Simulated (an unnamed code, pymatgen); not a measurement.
# Indexing a powder pattern

A single-phase powder gives the lines below with neutrons of λ = 1.594 Å. Its formula is SrReS3. Its calculated density is 6.01 g/cm³.

The pattern is calculated, not measured: kinematic powder neutron diffraction, constant wavelength, bound coherent scattering lengths of natural elements, Lorentz factor 1/(sin² θ cos θ), nuclear scattering alone (pymatgen; isotropic B of 0.31 Å² (Re), 0.33 Å² (Sr) and 0.43 Å² (S)). Listed are lines of intensity 0.1 or more between 0° and 125°.

```csv
2θ (°),I
19.622,14.0
27.889,100.0
34.332,10.0
39.852,86.8
44.795,11.6
49.341,69.3
57.628,90.2
61.488,8.4
65.212,43.7
68.826,8.7
72.355,42.1
75.815,4.9
79.224,66.4
85.938,25.3
89.269,8.0
92.597,42.0
95.934,5.7
99.292,88.5
102.682,7.2
106.117,25.6
113.188,84.0
116.861,4.3
120.657,77.0
124.609,7.0
```

Q: What are the crystal system, the lattice parameters and the possible space groups?

Take 1/d² = (2 sin θ/λ)² for each line. The values are whole multiples N of one number, 0.045712 Å⁻², so the metric is cubic with N = h² + k² + l².

| 2θ (°) | 1/d² (Å⁻²) | N | hkl | a = d√N (Å) |
| --- | --- | --- | --- | --- |
| 19.622 | 0.04571 | 1 | 100 | 4.6773 |
| 27.889 | 0.09142 | 2 | 110 | 4.6772 |
| 34.332 | 0.13713 | 3 | 111 | 4.6772 |
| 39.852 | 0.18285 | 4 | 200 | 4.6771 |
| 44.795 | 0.22856 | 5 | 210 | 4.6772 |
| 49.341 | 0.27428 | 6 | 211 | 4.6772 |
| 57.628 | 0.36570 | 8 | 220 | 4.6772 |
| 61.488 | 0.41141 | 9 | 221, 300 | 4.6772 |
| 65.212 | 0.45712 | 10 | 310 | 4.6772 |
| 68.826 | 0.50283 | 11 | 311 | 4.6772 |
| 72.355 | 0.54855 | 12 | 222 | 4.6772 |
| 75.815 | 0.59425 | 13 | 320 | 4.6772 |
| 79.224 | 0.63997 | 14 | 321 | 4.6772 |
| 85.938 | 0.73138 | 16 | 400 | 4.6772 |
| 89.269 | 0.77710 | 17 | 410, 322 | 4.6772 |
| 92.597 | 0.82281 | 18 | 411, 330 | 4.6772 |
| 95.934 | 0.86852 | 19 | 331 | 4.6772 |
| 99.292 | 0.91424 | 20 | 420 | 4.6772 |
| 102.682 | 0.95995 | 21 | 421 | 4.6772 |
| 106.117 | 1.00565 | 22 | 332 | 4.6772 |
| 113.188 | 1.09708 | 24 | 422 | 4.6772 |
| 116.861 | 1.14280 | 25 | 430, 500 | 4.6772 |
| 120.657 | 1.18850 | 26 | 431, 510 | 4.6772 |
| 124.609 | 1.23422 | 27 | 511, 333 | 4.6772 |

Cell: a = 4.6772 Å; volume 102.3 Å³.

In the true structure no condition holds for general hkl: the lattice is primitive. The space group sets no further condition on zones or rows. Absences alone leave P23, Pm-3, P432, P-43m and Pm-3m; intensities must choose among them.

Z = ρV/(1.6605 M) = 6.01 × 102.3/(1.6605 × 370.02) = 1.00, so Z = 1.

The pattern was computed from this structure, SrReS₃, Pm-3m (no. 221):

```csv
site,atom,x,y,z
1a,Re,0,0,0
1b,Sr,1/2,1/2,1/2
3d,S,0,0,1/2
```

A made-up structure: cell and coordinates come from a PBEsol relaxation of a made-up starting structure.

What the underlying runs cost (SrReS3), all on 4 threads of Intel Xeon 6975P-C (Granite Rapids), shared host:

| program | run | level | atoms | k-mesh | cutoff | wall time |
| --- | --- | --- | --- | --- | --- | --- |
| pymatgen | neutron powder pattern | – | – | – | – | 0.84 s |
| unnamed code | cell relaxation | PBEsol | 5 | 6×6×6 | 420 eV | 3.3 s |

[Logs are printed without paths, hosts, clocks, repeated set-up lines and the standing remarks that a program may print on its own settings, such as how far it seeks lower states.]

[A formula made up here can match a known compound.]
